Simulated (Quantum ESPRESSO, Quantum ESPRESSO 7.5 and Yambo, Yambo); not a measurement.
**Quasiparticle gap of SnSeS (1T monolayer (Janus)) in Yambo**

Wanted: ground state, empty states, screening and self-energy for SnSeS (1T monolayer (Janus)).

Program: Quantum ESPRESSO 7.5 and Yambo 5.3.0. Level of theory: PBE and many-body steps on it, plane waves. Results are calculated unless marked as measured.

### 1. The structure

The cell holds 3 atoms: 1 Sn, 1 S and 1 Se. Its edges and angles: a = 3.789 Å, b = 3.789 Å, c = 15.000 Å, α = 90.0°, β = 90.0°, γ = 120.0°. Vacuum lies along c.

The structure was relaxed with PBE. The runs that relaxed it are not among those shown.

### 2. Ground state

This step: Quantum ESPRESSO 7.5; DFT, PBE, plane waves, norm-conserving pseudopotentials.

The ground-state density comes first.

File pw.in:

```
&control
  calculation = 'scf'
  prefix = 'x'
  outdir = 'o'
  pseudo_dir = 'pseudo'
/
&system
  ibrav = 0
  nat = 3
  ntyp = 3
  ecutwfc = 104.0
  nbnd = 31
  force_symmorphic = .true.
/
&electrons
  conv_thr = 1e-10
  electron_maxstep = 80
  mixing_beta = 0.5
/
ATOMIC_SPECIES
  Sn 118.71 Sn.upf
  S 32.06 S.upf
  Se 78.971 Se.upf
CELL_PARAMETERS angstrom
  3.7894614541 -0.0000000000 0.0000000000
  -1.8947307270 3.2817698859 0.0000000000
  0.0000000000 0.0000000000 15.0000000000
ATOMIC_POSITIONS crystal
  Sn 0.0000000000 0.0000000000 0.5034423707
  S 0.3333333333 0.6666666667 0.6008069445
  Se 0.6666666667 0.3333333333 0.3957506848
K_POINTS automatic
  9 9 1 0 0 0
```

Started as:

```
OMP_NUM_THREADS=1 mpirun -n 4 pw.x -nk 4 -in pw.in > pw.out
```

Output:

```text
Program PWSCF v.7.5 starts

     This program is part of the open-source Quantum ESPRESSO suite
     for quantum simulation of materials; please cite
         "P. Giannozzi et al., J. Phys.:Condens. Matter 21 395502 (2009);
         "P. Giannozzi et al., J. Phys.:Condens. Matter 29 465901 (2017);
         "P. Giannozzi et al., J. Chem. Phys. 152 154105 (2020);
     in publications or presentations arising from this work. More details at
     Message from routine setup:
     using ibrav=0 with symmetry is DISCOURAGED, use correct ibrav instead

     G-vector sticks info

     bravais-lattice index     =            0
     lattice parameter (alat)  =       7.1610  a.u.
     unit-cell volume          =    1258.8485 (a.u.)^3
     number of atoms/cell      =            3
     number of atomic types    =            3
     number of electrons       =        52.00
     number of Kohn-Sham states=           31
     kinetic-energy cutoff     =     104.0000  Ry
     charge density cutoff     =     416.0000  Ry
     scf convergence threshold =      1.0E-10
     mixing beta               =       0.5000
     number of iterations used =            8  plain     mixing
     Exchange-correlation= PBE
                           (   1   4   3   4   0   0   0)

     celldm(1)=   7.161044  celldm(2)=   0.000000  celldm(3)=   0.000000
     celldm(4)=   0.000000  celldm(5)=   0.000000  celldm(6)=   0.000000

     crystal axes: (cart. coord. in units of alat)
               a(1) = (   1.000000  -0.000000   0.000000 )
               a(2) = (  -0.500000   0.866025   0.000000 )
               a(3) = (   0.000000   0.000000   3.958346 )

     reciprocal axes: (cart. coord. in units 2 pi/alat)
               b(1) = (  1.000000  0.577350 -0.000000 )
               b(2) = (  0.000000  1.154701 -0.000000 )
               b(3) = ( -0.000000 -0.000000  0.252631 )
     Pseudo is Norm-conserving + core correction, Zval = 22.0
     Generated using ONCVPSP code by D. R. Hamann
     Using radial grid of 1628 points,  6 beta functions with:
     Pseudo is Norm-conserving + core correction, Zval =  6.0
     Generated using ONCVPSP code by D. R. Hamann
     Using radial grid of 1146 points,  6 beta functions with:
     Pseudo is Norm-conserving + core correction, Zval = 24.0
     Generated using ONCVPSP code by D. R. Hamann
     Using radial grid of 1214 points,  6 beta functions with:
     Sn               22.00   118.71000     Sn( 1.00)
     S                 6.00    32.06000     S ( 1.00)
     Se               24.00    78.97100     Se( 1.00)

      6 Sym. Ops. (no inversion) found

   Cartesian axes

     site n.     atom                  positions (alat units)
         1        Sn     tau(   1) = (   0.0000000   0.0000000   1.9927991  )
         2        S      tau(   2) = (  -0.0000000   0.5773503   2.3782018  )
         3        Se     tau(   3) = (   0.5000000   0.2886751   1.5665182  )

     number of k points=    12
                       cart. coord. in units 2pi/alat
        k(    1) = (   0.0000000   0.0000000   0.0000000), wk =   0.0246914
        k(    2) = (   0.0000000   0.1283001   0.0000000), wk =   0.1481481
        k(    3) = (   0.0000000   0.2566001   0.0000000), wk =   0.1481481
        k(    4) = (   0.0000000   0.3849002   0.0000000), wk =   0.1481481
        k(    5) = (   0.0000000   0.5132002   0.0000000), wk =   0.1481481
        k(    6) = (   0.1111111   0.1924501   0.0000000), wk =   0.1481481
        k(    7) = (   0.1111111   0.3207501   0.0000000), wk =   0.2962963
        k(    8) = (   0.1111111   0.4490502   0.0000000), wk =   0.2962963
        k(    9) = (   0.1111111   0.5773503   0.0000000), wk =   0.1481481
        k(   10) = (   0.2222222   0.3849002   0.0000000), wk =   0.1481481
        k(   11) = (   0.2222222   0.5132002   0.0000000), wk =   0.2962963
        k(   12) = (   0.3333333   0.5773503   0.0000000), wk =   0.0493827

     Dense  grid:   180431 G-vectors     FFT dimensions: (  48,  48, 192)

     Initial potential from superposition of free atoms

     starting charge      51.9984, renormalised to      52.0000
     Starting wfcs are   30 randomized atomic wfcs +    1 random wfcs

     per-process dynamical memory:   141.0 Mb

     Self-consistent Calculation

     iteration #  1     ecut=   104.00 Ry     beta= 0.50

     Threshold (ethr) on eigenvalues was too large:
     Diagonalizing with lowered threshold

     total energy              =   -1141.78739814 Ry
     estimated scf accuracy    <       0.11245734 Ry

     iteration #  2     ecut=   104.00 Ry     beta= 0.50

     total energy              =   -1141.80346810 Ry
     estimated scf accuracy    <       0.04973929 Ry

     iteration #  3     ecut=   104.00 Ry     beta= 0.50

     total energy              =   -1141.81109890 Ry
     estimated scf accuracy    <       0.03244738 Ry

     iteration #  4     ecut=   104.00 Ry     beta= 0.50

     total energy              =   -1141.81627435 Ry
     estimated scf accuracy    <       0.00554023 Ry

     iteration #  5     ecut=   104.00 Ry     beta= 0.50

     total energy              =   -1141.81702076 Ry
     estimated scf accuracy    <       0.00023582 Ry

     iteration #  6     ecut=   104.00 Ry     beta= 0.50

     total energy              =   -1141.81703195 Ry
     estimated scf accuracy    <       0.00000753 Ry

     iteration #  7     ecut=   104.00 Ry     beta= 0.50

     total energy              =   -1141.81703369 Ry
     estimated scf accuracy    <       0.00000056 Ry

     iteration #  8     ecut=   104.00 Ry     beta= 0.50

     total energy              =   -1141.81703379 Ry
     estimated scf accuracy    <       0.00000003 Ry

     iteration #  9     ecut=   104.00 Ry     beta= 0.50

     total energy              =   -1141.81703380 Ry
     estimated scf accuracy    <       0.00000001 Ry

     iteration # 10     ecut=   104.00 Ry     beta= 0.50

     total energy              =   -1141.81703380 Ry
     estimated scf accuracy    <          3.5E-10 Ry

     iteration # 11     ecut=   104.00 Ry     beta= 0.50

     End of self-consistent calculation

          k = 0.0000 0.0000 0.0000 ( 22611 PWs)   bands (ev):

  -207.3500-146.8413-146.8413-146.8098-129.6005 -85.3782 -85.3782 -85.3729
   -47.0240 -47.0240 -46.9949 -46.9949 -46.9845 -21.5830 -21.5830 -21.5533
   -21.5369 -21.5369 -13.8862 -12.4251  -5.8099  -1.5105  -1.3414  -1.3414
    -0.4541  -0.4541   1.1896   2.8234   4.3414   4.3414   4.9583

          k = 0.0000 0.1283 0.0000 ( 22582 PWs)   bands (ev):

  -207.3500-146.8413-146.8413-146.8098-129.6005 -85.3782 -85.3782 -85.3729
   -47.0240 -47.0239 -46.9949 -46.9949 -46.9844 -21.5879 -21.5779 -21.5497
   -21.5403 -21.5367 -13.7657 -12.3428  -5.8534  -2.1114  -1.5933  -1.4589
    -1.1274  -0.4706   1.6735   3.4200   4.2021   4.6136   5.2357

          k = 0.0000 0.2566 0.0000 ( 22574 PWs)   bands (ev):

  -207.3500-146.8413-146.8413-146.8098-129.6005 -85.3783 -85.3782 -85.3729
   -47.0240 -47.0238 -46.9949 -46.9949 -46.9843 -21.6024 -21.5672 -21.5498
   -21.5375 -21.5340 -13.4197 -12.1322  -6.1084  -3.3264  -2.1239  -2.0923
    -1.3073  -0.5801   1.6478   3.7191   5.0427   5.1457   5.6804

          k = 0.0000 0.3849 0.0000 ( 22564 PWs)   bands (ev):

     [... further k-points ...]

     highest occupied, lowest unoccupied level (ev):    -0.4541    0.5664

!    total energy              =   -1141.81703380 Ry
     estimated scf accuracy    <          3.7E-11 Ry

     The total energy is the sum of the following terms:
     one-electron contribution =   -2861.65850183 Ry
     hartree contribution      =    1388.19138534 Ry
     xc contribution           =    -118.05807604 Ry
     ewald contribution        =     449.70815873 Ry

     convergence has been achieved in  11 iterations

     XML data file, charge density, pseudopotentials, collected wavefunctions

=------------------------------------------------------------------------------=
   JOB DONE.
=------------------------------------------------------------------------------=
```

Elapsed: 48 s, on 4 MPI ranks of Arm Neoverse V1, shared host; peak memory 0.95 GiB.

This step gave:

- total energy: -15535.2122 eV
- gap: 1.020 eV
- k of the valence top: 0, 0, 0
- k of the conduction bottom: 0, 0.4444, 0
- least direct gap: 1.404 eV

The gap is indirect, with the least direct gap 0.38 eV higher.

### 3. Bands along the symmetry lines

The cheap functional maps the bands first; the places of the edges decide which points the dearer methods must see.

File pw.in:

```
&control
  calculation = 'bands'
  prefix = 'x'
  outdir = 'o'
  pseudo_dir = 'pseudo'
/
&system
  ibrav = 0
  nat = 3
  ntyp = 3
  ecutwfc = 104.0
  nbnd = 32
  force_symmorphic = .true.
/
&electrons
  conv_thr = 1e-9
  electron_maxstep = 80
  diago_full_acc = .true.
  diago_thr_init = 5e-6
/
ATOMIC_SPECIES
  Sn 118.71 Sn.upf
  S 32.06 S.upf
  Se 78.971 Se.upf
CELL_PARAMETERS angstrom
  3.7894614541 -0.0000000000 0.0000000000
  -1.8947307270 3.2817698859 0.0000000000
  0.0000000000 0.0000000000 15.0000000000
ATOMIC_POSITIONS crystal
  Sn 0.0000000000 0.0000000000 0.5034423707
  S 0.3333333333 0.6666666667 0.6008069445
  Se 0.6666666667 0.3333333333 0.3957506848
K_POINTS crystal
  25
  0.00000000 0.00000000 0.00000000 1
  0.06250000 0.00000000 0.00000000 1
  0.12500000 0.00000000 0.00000000 1
  0.18750000 0.00000000 0.00000000 1
  0.25000000 0.00000000 0.00000000 1
  0.31250000 0.00000000 0.00000000 1
  0.37500000 0.00000000 0.00000000 1
  0.43750000 0.00000000 0.00000000 1
  0.50000000 0.00000000 0.00000000 1
  0.47916667 0.04166667 0.00000000 1
  0.45833333 0.08333333 0.00000000 1
  0.43750000 0.12500000 0.00000000 1
  0.41666666 0.16666666 0.00000000 1
  0.39583333 0.20833333 0.00000000 1
  0.37500000 0.25000000 0.00000000 1
  0.35416666 0.29166666 0.00000000 1
  0.33333333 0.33333333 0.00000000 1
  0.29166666 0.29166666 0.00000000 1
  0.25000000 0.25000000 0.00000000 1
  0.20833333 0.20833333 0.00000000 1
  0.16666666 0.16666666 0.00000000 1
  0.12500000 0.12500000 0.00000000 1
  0.08333333 0.08333333 0.00000000 1
  0.04166667 0.04166667 0.00000000 1
  0.00000000 0.00000000 0.00000000 1
```

Output:

```text
[banner, memory and clock lines left out]
Program PWSCF v.7.5 starts

     Atomic positions and unit cell read from directory:
     o/x.save/

     Message from routine setup:
     using ibrav=0 with symmetry is DISCOURAGED, use correct ibrav instead

     G-vector sticks info

     bravais-lattice index     =            0
     lattice parameter (alat)  =       7.1610  a.u.
     unit-cell volume          =    1258.8485 (a.u.)^3
     number of atoms/cell      =            3
     number of atomic types    =            3
     number of electrons       =        52.00
     number of Kohn-Sham states=           32
     kinetic-energy cutoff     =     104.0000  Ry
     charge density cutoff     =     416.0000  Ry
     Exchange-correlation= PBE
                           (   1   4   3   4   0   0   0)

     celldm(1)=   7.161044  celldm(2)=   0.000000  celldm(3)=   0.000000
     celldm(4)=   0.000000  celldm(5)=   0.000000  celldm(6)=   0.000000

     crystal axes: (cart. coord. in units of alat)
               a(1) = (   1.000000  -0.000000   0.000000 )
               a(2) = (  -0.500000   0.866025   0.000000 )
               a(3) = (   0.000000   0.000000   3.958346 )

     reciprocal axes: (cart. coord. in units 2 pi/alat)
               b(1) = (  1.000000  0.577350 -0.000000 )
               b(2) = (  0.000000  1.154701 -0.000000 )
               b(3) = ( -0.000000 -0.000000  0.252631 )
     Pseudo is Norm-conserving + core correction, Zval = 22.0
     Generated using ONCVPSP code by D. R. Hamann
     Using radial grid of 1628 points,  6 beta functions with:
     Pseudo is Norm-conserving + core correction, Zval =  6.0
     Generated using ONCVPSP code by D. R. Hamann
     Using radial grid of 1146 points,  6 beta functions with:
     Pseudo is Norm-conserving + core correction, Zval = 24.0
     Generated using ONCVPSP code by D. R. Hamann
     Using radial grid of 1214 points,  6 beta functions with:
     Sn               22.00   118.71000     Sn( 1.00)
     S                 6.00    32.06000     S ( 1.00)
     Se               24.00    78.97100     Se( 1.00)

      6 Sym. Ops. (no inversion) found

   Cartesian axes

     site n.     atom                  positions (alat units)
         1        Sn     tau(   1) = (   0.0000000   0.0000000   1.9927991  )
         2        S      tau(   2) = (  -0.0000000   0.5773503   2.3782018  )
         3        Se     tau(   3) = (   0.5000000   0.2886751   1.5665182  )

     number of k points=    25
                       cart. coord. in units 2pi/alat
        k(    1) = (   0.0000000   0.0000000   0.0000000), wk =   0.0800000
        k(    2) = (   0.0625000   0.0360844   0.0000000), wk =   0.0800000
        k(    3) = (   0.1250000   0.0721688   0.0000000), wk =   0.0800000
[...]
[... 13 further rows ...]
        k(   24) = (   0.0416667   0.0721688   0.0000000), wk =   0.0800000
        k(   25) = (   0.0000000   0.0000000   0.0000000), wk =   0.0800000

     Dense  grid:   180431 G-vectors     FFT dimensions: (  48,  48, 192)

     The potential is recalculated from file :
     o/x.save/charge-density

     Starting wfcs are   30 randomized atomic wfcs +    2 random wfcs

     Band Structure Calculation

     End of band structure calculation

          k = 0.0000 0.0000 0.0000 ( 22611 PWs)   bands (ev):

  -207.3500-146.8413-146.8413-146.8098-129.6006 -85.3782 -85.3782 -85.3730
   -47.0240 -47.0240 -46.9949 -46.9949 -46.9845 -21.5831 -21.5831 -21.5534
   -21.5370 -21.5370 -13.8862 -12.4251  -5.8099  -1.5106  -1.3414  -1.3414
    -0.4541  -0.4541   1.1896   2.8234   4.3414   4.3414   4.9583   5.5295

          k = 0.0625 0.0361 0.0000 ( 22615 PWs)   bands (ev):

  -207.3500-146.8413-146.8413-146.8098-129.6006 -85.3782 -85.3782 -85.3730
[...]
k = 0.1250 0.0722 0.0000 ( 22598 PWs)   bands (ev):

  -207.3500-146.8413-146.8413-146.8098-129.6006 -85.3783 -85.3782 -85.3730
[...]
k = 0.0417 0.0722 0.0000 ( 22593 PWs)   bands (ev):

  -207.3500-146.8413-146.8413-146.8098-129.6006 -85.3782 -85.3782 -85.3730
[...]
k = 0.0000 0.0000 0.0000 ( 22611 PWs)   bands (ev):

  -207.3500-146.8413-146.8413-146.8098-129.6006 -85.3782 -85.3782 -85.3730
[...]
-21.5370 -21.5370 -13.8862 -12.4251  -5.8099  -1.5106  -1.3414  -1.3414
    -0.4541  -0.4541   1.1896   2.8234   4.3414   4.3414   4.9583   5.5295

     XML data file, pseudopotentials, collected wavefunctions
```

The job ended after 24 s (4 MPI ranks; peak memory 0.69 GiB; 97 s of CPU time).

Numbers from this step:

```
gap                        : 0.9617 eV
k of the valence top       : 0, 0, 0
k of the conduction bottom : 0.5, 0, 0
least direct gap           : 1.359 eV
```

The gap is 0.962 eV, −0.059 eV from the run before at this level.

The electronic bands at the labelled points (eV, zero at the top of the highest filled band):

```
  point  band 23  band 24  band 25  band 26  band 27  band 28  band 29  band 30
      Γ    -0.89    -0.89     0.00     0.00     1.64     3.28     4.80     4.80
halfway    -1.86    -1.76    -0.82    -0.16     1.95     4.25     5.63     5.71
      M    -2.37    -2.23    -0.72    -0.40     0.96     4.26     5.70     5.92
halfway    -3.14    -2.49    -0.89    -0.68     1.70     5.26     5.53     5.97
      K    -3.52    -3.23    -0.91    -0.77     2.01     5.47     5.59     6.71
halfway    -2.80    -1.50    -0.95    -0.49     2.25     4.91     5.19     5.80
      Γ    -0.89    -0.89     0.00     0.00     1.64     3.28     4.80     4.80
```

[end of part 1 of 3]

[Paths, hosts, dates, memory and timing lines, banners, echoed tables and standing remarks are left out of the program output.]

[Logs are printed without paths, hosts, clocks, repeated set-up lines and the standing remarks that a program may print on its own settings, such as how far it seeks lower states.]

[Runs of the session that timed out or met a known fault of the program may be left out.]

[Hosts, paths, dates, database ids (printed as entryN), source tags and the programs' standing remarks are cut or masked in the printed files.]
